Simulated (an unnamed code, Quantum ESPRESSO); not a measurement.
# V(110), 4 layers, one monolayer of Li on longbridge sites against a metal electrode, part 2 of 6

Aim: potential against charge for V(110), 4 layers, one monolayer of Li on longbridge sites facing a metal electrode, and the capacitance that follows.

Quantum ESPRESSO 7.5; plane-wave DFT, PBE, GBRV ultrasoft pseudopotentials; geometry by the unnamed code with PAW datasets.

So far. Step 2 (Geometry from the unnamed code): The relaxation lowers the energy by 7 meV an atom. Held were the atoms numbered 1 and 2; the forces quoted are those on the free ones.

**3. Ground state: charge -0.0193 e**

ESM with bc3 puts vacuum below and a metal electrode at the cell's upper end, z = c/2, which holds the counter charge and sets the zero of potential. tot_charge counts missing electrons, so a negative value adds electrons. The energies and forces that the log prints for charged cells are not used here.

Level of this step: plane-wave DFT, PBE, GBRV ultrasoft pseudopotentials (Quantum ESPRESSO 7.5).

File q0.in:

```
&control
  prefix = 'q0'
  outdir = './out'
  pseudo_dir = './pseudo'
  calculation = 'scf'
  tprnfor = .true.
/
&system
  ibrav = 0
  nat = 5
  ntyp = 2
  ecutwfc = 40
  ecutrho = 200
  occupations = 'smearing'
  smearing = 'mv'
  degauss = 0.02
  assume_isolated = 'esm'
  esm_bc = 'bc3'
  tot_charge = -0.0193
/
&electrons
  conv_thr = 1e-08
  mixing_beta = 0.4
  electron_maxstep = 120
  mixing_mode = 'local-TF'
/
ATOMIC_SPECIES
  V   50.9415  v_pbe_v1.4.uspp.F.UPF
  Li  6.9400  li_pbe_v1.4.uspp.F.UPF
CELL_PARAMETERS angstrom
  2.13546247920000 -1.51000000000000 0.00000000000000
  2.13546247920000 1.51000000000000 0.00000000000000
  0.00000000000000 0.00000000000000 24.40638743760000
ATOMIC_POSITIONS crystal
  V   0.000000000000 0.000000000000 -0.101970056682
  V   0.500000000000 0.500000000000 -0.014474007382
  V   -0.000000000000 -0.000000000000 0.071231307135
  V   0.500000000000 0.500000000000 0.153285545736
  Li  -0.000000000000 -0.000000000000 0.250709808080
K_POINTS automatic
  12 12 1 0 0 0
```

Started as:

```
$ OMP_NUM_THREADS=1 mpirun -n 4 pw.x -nk 4 -in q0.in > q0.out
```

The log of the run:

```text
Program PWSCF v.7.5 starts
[citation notice left out]

     Parallel version (MPI & OpenMP), running on       4 processor cores
     Number of MPI processes:                 4
     Threads/MPI process:                     1

     MPI processes distributed on     1 nodes
[...]
Current dimensions of program PWSCF are:
     Max number of different atomic species (ntypx) = 10
     Max number of k-points (npk) =  40000
     Max angular momentum in pseudopotentials (lmaxx) =  4
     Message from routine setup:
     using ibrav=0 with symmetry is DISCOURAGED, use correct ibrav instead

     K-points division:     npool     =       4
     Subspace diagonalization in iterative solution of the eigenvalue problem:
     a serial algorithm will be used

     G-vector sticks info
     --------------------
     sticks:   dense  smooth     PW     G-vecs:    dense   smooth      PW
     Sum         367     283     99                50665    36095    7109

     Using Slab Decomposition

     bravais-lattice index     =            0
     lattice parameter (alat)  =       4.9424  a.u.
     unit-cell volume          =    1062.1821 (a.u.)^3
     number of atoms/cell      =            5
     number of atomic types    =            2
     number of electrons       =        55.02
     number of Kohn-Sham states=           33
     kinetic-energy cutoff     =      40.0000  Ry
     charge density cutoff     =     200.0000  Ry
     scf convergence threshold =      1.0E-08
     mixing beta               =       0.4000
     number of iterations used =            8  local-TF  mixing
     Exchange-correlation=  SLA  PW   PBX  PBC
                           (   1   4   3   4   0   0   0)

     Effective Screening Medium Method
     =================================
     Boundary Conditions: Vacuum-Slab-Metal
     total charge in unit cell        =  -0.0193
     grid points for fit at edges     =        4

     celldm(1)=   4.942384  celldm(2)=   0.000000  celldm(3)=   0.000000
     celldm(4)=   0.000000  celldm(5)=   0.000000  celldm(6)=   0.000000

     crystal axes: (cart. coord. in units of alat)
               a(1) = (   0.816497  -0.577350   0.000000 )
               a(2) = (   0.816497   0.577350   0.000000 )
               a(3) = (   0.000000   0.000000   9.331811 )

     reciprocal axes: (cart. coord. in units 2 pi/alat)
               b(1) = (  0.612372 -0.866025  0.000000 )
               b(2) = (  0.612372  0.866025 -0.000000 )
               b(3) = ( -0.000000  0.000000  0.107160 )

     PseudoPot. # 1 for V  read from file:
     ./pseudo/v_pbe_v1.4.uspp.F.UPF
     Pseudo is Ultrasoft + core correction, Zval = 13.0
     Generated by new atomic code, or converted to UPF format
     Using radial grid of  853 points,  6 beta functions with:
                l(1) =   0
                l(2) =   0
                l(3) =   1
                l(4) =   1
                l(5) =   2
                l(6) =   2
     Q(r) pseudized with  8 coefficients,  rinner =    1.100   1.100   1.100
                                                       1.100   1.100

     PseudoPot. # 2 for Li read from file:
     ./pseudo/li_pbe_v1.4.uspp.F.UPF
     Pseudo is Ultrasoft, Zval =  3.0
     Generated by new atomic code, or converted to UPF format
     Using radial grid of  751 points,  5 beta functions with:
                l(1) =   0
                l(2) =   0
                l(3) =   0
                l(4) =   1
                l(5) =   1
     Q(r) pseudized with 10 coefficients,  rinner =    1.150   1.150   1.150

     atomic species   valence    mass     pseudopotential
     V                13.00    50.94150     V ( 1.00)
     Li                3.00     6.94000     Li( 1.00)

      4 Sym. Ops. (no inversion) found

   Cartesian axes

     site n.     atom                  positions (alat units)
         1        V      tau(   1) = (   0.0000000   0.0000000  -0.9515653  )
         2        V      tau(   2) = (   0.8164966   0.0000000  -0.1350687  )
         3        V      tau(   3) = (   0.0000000   0.0000000   0.6647171  )
         4        V      tau(   4) = (   0.8164966   0.0000000   1.4304317  )
         5        Li     tau(   5) = (   0.0000000   0.0000000   2.3395765  )

     number of k points=    43  Marzari-Vanderbilt smearing, width (Ry)=  0.0200
                       cart. coord. in units 2pi/alat
        k(    1) = (   0.0000000   0.0000000   0.0000000), wk =   0.0138889
        k(    2) = (   0.0510310   0.0721688   0.0000000), wk =   0.0555556
        k(    3) = (   0.1020621   0.1443376   0.0000000), wk =   0.0555556
        k(    4) = (   0.1530931   0.2165064   0.0000000), wk =   0.0555556
        k(    5) = (   0.2041241   0.2886751   0.0000000), wk =   0.0555556
        k(    6) = (   0.2551552   0.3608439   0.0000000), wk =   0.0555556
        k(    7) = (  -0.3061862  -0.4330127   0.0000000), wk =   0.0277778
        k(    8) = (   0.1020621   0.0000000   0.0000000), wk =   0.0277778
        k(    9) = (   0.1530931   0.0721688   0.0000000), wk =   0.0555556
        k(   10) = (   0.2041241   0.1443376   0.0000000), wk =   0.0555556
[...]
k(   43) = (  -0.6123724   0.0000000   0.0000000), wk =   0.0138889

     Dense  grid:    50665 G-vectors     FFT dimensions: (  24,  24, 216)

     Smooth grid:    36095 G-vectors     FFT dimensions: (  20,  20, 192)

     Check: negative core charge=   -0.000003

     Initial potential from superposition of free atoms

     starting charge      54.5443, renormalised to      55.0193

     negative rho (up, down):  6.517E-03 0.000E+00
     Starting wfcs are   45 randomized atomic wfcs

     Self-consistent Calculation

     iteration #  1     ecut=    40.00 Ry     beta= 0.40
     Davidson diagonalization with overlap
     c_bands:  5 eigenvalues not converged
     c_bands:  5 eigenvalues not converged
     c_bands:  2 eigenvalues not converged
     ethr =  1.00E-02,  avg # of iterations = 30.2

     negative rho (up, down):  4.839E-01 0.000E+00

     total energy              =    -425.39511814 Ry
     estimated scf accuracy    <    1656.13592012 Ry

     iteration #  2     ecut=    40.00 Ry     beta= 0.40
[...]
c_bands:  5 eigenvalues not converged
     c_bands:  1 eigenvalues not converged
     c_bands:  5 eigenvalues not converged
[...]
total energy              =    -608.92157662 Ry
     estimated scf accuracy    <      38.89419273 Ry

     iteration # 10     ecut=    40.00 Ry     beta= 0.40
[...]
negative rho (up, down):  1.754E-01 0.000E+00

[...]
total energy              =    -596.87223563 Ry
     estimated scf accuracy    <      36.78733670 Ry

     iteration # 11     ecut=    40.00 Ry     beta= 0.40
[...]
c_bands:  1 eigenvalues not converged
     c_bands:  4 eigenvalues not converged
     c_bands:  1 eigenvalues not converged
     c_bands:  1 eigenvalues not converged
     c_bands:  1 eigenvalues not converged
     c_bands:  1 eigenvalues not converged
[...]
negative rho (up, down):  1.300E-01 0.000E+00

[...]
total energy              =    -601.63733100 Ry
     estimated scf accuracy    <      32.59520730 Ry

     iteration # 12     ecut=    40.00 Ry     beta= 0.40
[...]
negative rho (up, down):  1.721E-01 0.000E+00

[...]
total energy              =    -599.47520320 Ry
     estimated scf accuracy    <      25.20529766 Ry

[... 65 further iterations ...]
     iteration # 78     ecut=    40.00 Ry     beta= 0.40
[...]
negative rho (up, down):  8.138E-03 0.000E+00

[...]
total energy              =    -594.64186789 Ry
     estimated scf accuracy    <       0.00006393 Ry

     iteration # 79     ecut=    40.00 Ry     beta= 0.40
[...]
negative rho (up, down):  8.044E-03 0.000E+00

[...]
total energy              =    -594.64443807 Ry
     estimated scf accuracy    <       0.00001125 Ry

     iteration # 80     ecut=    40.00 Ry     beta= 0.40
[...]
negative rho (up, down):  8.071E-03 0.000E+00

[...]
total energy              =    -594.64892343 Ry
     estimated scf accuracy    <       0.00006514 Ry

     iteration # 81     ecut=    40.00 Ry     beta= 0.40
[...]
negative rho (up, down):  8.033E-03 0.000E+00

[...]
total energy              =    -594.64808634 Ry
     estimated scf accuracy    <       0.00007864 Ry

     iteration # 82     ecut=    40.00 Ry     beta= 0.40
[...]
negative rho (up, down):  8.059E-03 0.000E+00

[...]
total energy              =    -594.64807567 Ry
     estimated scf accuracy    <       0.00000047 Ry

     iteration # 83     ecut=    40.00 Ry     beta= 0.40
[...]
c_bands:  2 eigenvalues not converged
     c_bands:  1 eigenvalues not converged
     c_bands:  3 eigenvalues not converged
     c_bands:  2 eigenvalues not converged
     c_bands:  3 eigenvalues not converged
     c_bands:  3 eigenvalues not converged
     c_bands:  1 eigenvalues not converged
[...]
negative rho (up, down):  8.053E-03 0.000E+00

[...]
total energy              =    -594.64790893 Ry
     estimated scf accuracy    <       0.00001937 Ry

     iteration # 84     ecut=    40.00 Ry     beta= 0.40
[...]
negative rho (up, down):  8.048E-03 0.000E+00

[...]
total energy              =    -594.64783453 Ry
     estimated scf accuracy    <       0.00000741 Ry

     iteration # 85     ecut=    40.00 Ry     beta= 0.40
[...]
negative rho (up, down):  8.044E-03 0.000E+00

[...]
total energy              =    -594.64763777 Ry
     estimated scf accuracy    <       0.00000247 Ry

     iteration # 86     ecut=    40.00 Ry     beta= 0.40
[...]
negative rho (up, down):  8.048E-03 0.000E+00

[...]
total energy              =    -594.64761374 Ry
     estimated scf accuracy    <       0.00000022 Ry

     iteration # 87     ecut=    40.00 Ry     beta= 0.40
[...]
negative rho (up, down):  8.048E-03 0.000E+00

[...]
End of self-consistent calculation

          k = 0.0000 0.0000 0.0000 (  4485 PWs)   bands (ev):

   -65.7039 -65.6637 -65.5387 -65.3984 -48.1567 -39.8170 -39.6802 -39.3469
   -39.2680 -39.2329 -39.0840 -39.0763 -39.0333 -38.9907 -38.9710 -38.9130
   -38.8977  -8.0726  -7.0718  -5.8557  -5.1227  -4.1207  -2.9520  -2.6045
    -2.2802  -2.0825  -2.0623  -1.5568  -1.5439  -1.3689  -1.3570  -0.6178
    -0.5280

          k = 0.0510 0.0722 0.0000 (  4481 PWs)   bands (ev):

   -65.6970 -65.6562 -65.5327 -65.3946 -48.1540 -39.8021 -39.6775 -39.3741
   -39.2867 -39.2357 -39.1159 -39.1002 -39.0545 -38.9923 -38.9775 -38.9396
   -38.9088  -7.8710  -6.8842  -5.6808  -4.9496  -4.0260  -2.9322  -2.5939
    -2.2413  -2.1014  -2.0320  -1.7191  -1.5685  -1.4070  -1.3023  -0.9828
    -0.4139

          k = 0.1021 0.1443 0.0000 (  4492 PWs)   bands (ev):

   -65.6782 -65.6355 -65.5162 -65.3846 -48.1467 -39.7612 -39.6735 -39.4483
   -39.3646 -39.2667 -39.1996 -39.1365 -39.0973 -39.0467 -39.0060 -38.9655
   -38.9154  -7.2972  -6.3648  -5.2188  -4.4809  -3.7730  -2.9212  -2.6185
    -2.2938  -2.1171  -2.0620  -1.9701  -1.8034  -1.6149  -1.1213  -1.0374
    -0.1691

          k = 0.1531 0.2165 0.0000 (  4484 PWs)   bands (ev):

   -65.6524 -65.6069 -65.4929 -65.3717 -48.1367 -39.7109 -39.6813 -39.5560
   -39.4993 -39.3620 -39.2944 -39.1655 -39.1337 -39.1165 -39.0432 -38.9607
   -38.9184  -6.4510  -5.6621  -4.7028  -3.9349  -3.4774  -2.9465  -2.6931
    -2.3796  -2.3016  -2.2134  -2.0828  -2.0449  -1.8329  -0.5521  -0.5147
     0.0630

          k = 0.2041 0.2887 0.0000 (  4508 PWs)   bands (ev):

   -65.6265 -65.5779 -65.4686 -65.3598 -48.1267 -39.7257 -39.7199 -39.6381
   -39.6287 -39.4651 -39.3591 -39.2096 -39.1679 -39.1362 -39.0629 -38.9604
   -38.9193  -5.5334  -5.0689  -4.4668  -3.8131  -3.2202  -2.8455  -2.7714
    -2.5620  -2.4340  -2.2760  -2.0249  -1.8123  -1.4814   0.0052   0.0713
     0.2331

          k = 0.2552 0.3608 0.0000 (  4533 PWs)   bands (ev):

   -65.6074 -65.5564 -65.4499 -65.3522 -48.1194 -39.8006 -39.7906 -39.7234
   -39.6850 -39.4690 -39.3844 -39.2413 -39.2011 -39.1424 -39.0724 -38.9613
   -38.9191  -4.9232  -4.8297  -4.3789  -3.9485  -3.0535  -2.9036  -2.8627
    -2.7643  -2.3872  -2.0997  -1.6712  -1.1272  -0.8804   0.1085   0.2982
     0.4027

[...]
the Fermi energy is    -1.8300 ev

!    total energy              =    -594.64761020 Ry
     estimated scf accuracy    <          8.3E-09 Ry
     smearing contrib. (-TS)   =       0.00117622 Ry
     internal energy E=F+TS    =    -594.64878642 Ry

     The total energy is F=E-TS. E is the sum of the following terms:
     one-electron contribution =  -61033.95755704 Ry
     hartree contribution      =   30504.78272040 Ry
     xc contribution           =     -81.82804760 Ry
     ewald contribution        =   30016.35409782 Ry

     convergence has been achieved in  87 iterations

     negative rho (up, down):  8.048E-03 0.000E+00

     Forces acting on atoms (cartesian axes, Ry/au):

     atom    1 type  1   force =     0.00000000    0.00000000    0.02183571
     atom    2 type  1   force =     0.00000000    0.00000000   -0.01974833
     atom    3 type  1   force =     0.00000000    0.00000000   -0.00049766
     atom    4 type  1   force =     0.00000000    0.00000000   -0.00243176
     atom    5 type  2   force =     0.00000000    0.00000000    0.00104871

     Total force =     0.029564     Total SCF correction =     0.000265

[...]
=------------------------------------------------------------------------------=
   JOB DONE.
=------------------------------------------------------------------------------=
[...]
```

Numbers from this step:

```
Fermi energy                                                   : -1.83 eV
vacuum line at the lower end of the cell, over the Fermi level : 4.841 eV
slope of the potential above                                   : -0.5386 eV/Å
vacuum line at the upper end of the cell, over the Fermi level : 1.831 eV
```

The potential energy, planar mean oscillates, so the rows of the table below give means over windows of 1 Å about each position, cut where the curve ends. Its maxima inside the range that stand out by 2 % of the span (Å: eV): -1.5: -1.05, 0.7: -1.35, 2.7: -2.22, 5.1: 1.25, 8.7: 3.43. Its minima: -2.5: -20.9, -0.3: -20.6, 1.7: -20.6, 3.7: -20.7, 6.2: -4.16.

Electrostatic potential energy of an electron; zero at the Fermi level. Table of potential energy, planar mean by z; means over each step:

```tsv
z (Å)	potential energy, planar mean (eV)
-12	4.84
-11	4.84
-10	4.84
-9	4.84
-8	4.84
-7	4.83
-6	4.81
-5	4.61
-4	2.75
-3	-10.7
-2	-10.9
-1	-7.79
0	-13.3
1	-6.41
2	-14.8
3	-6.90
4	-15.0
5	0.0564
6	-3.14
7	0.0618
8	3.06
9	3.36
10	2.99
11	2.48
12	2.05
```

The run needed 87 iterations to bring the estimated error under 1e-08 Ry.

Inside the slab this potential holds the local part of the pseudopotentials, which can be repulsive at the nuclei; only its value in the vacuum has a meaning of its own.

Gauss's law asks for a slope of 180.95 q/A = -0.542 eV/Å in the gap; the run gives -0.539.

(Continued in part 3 of 6.)

[Logs are printed without paths, hosts, clocks, repeated set-up lines and the standing remarks that a program may print on its own settings, such as how far it seeks lower states.]

[Hosts, paths, dates, database ids (printed as entryN), source tags and the programs' standing remarks are cut or masked in the printed files.]

[Maps of the electrostatic potential energy from the unnamed code leave out the sawtooth potential of an applied field or a dipole correction, so their vacuum need not be flat; planar profiles and work functions include it.]
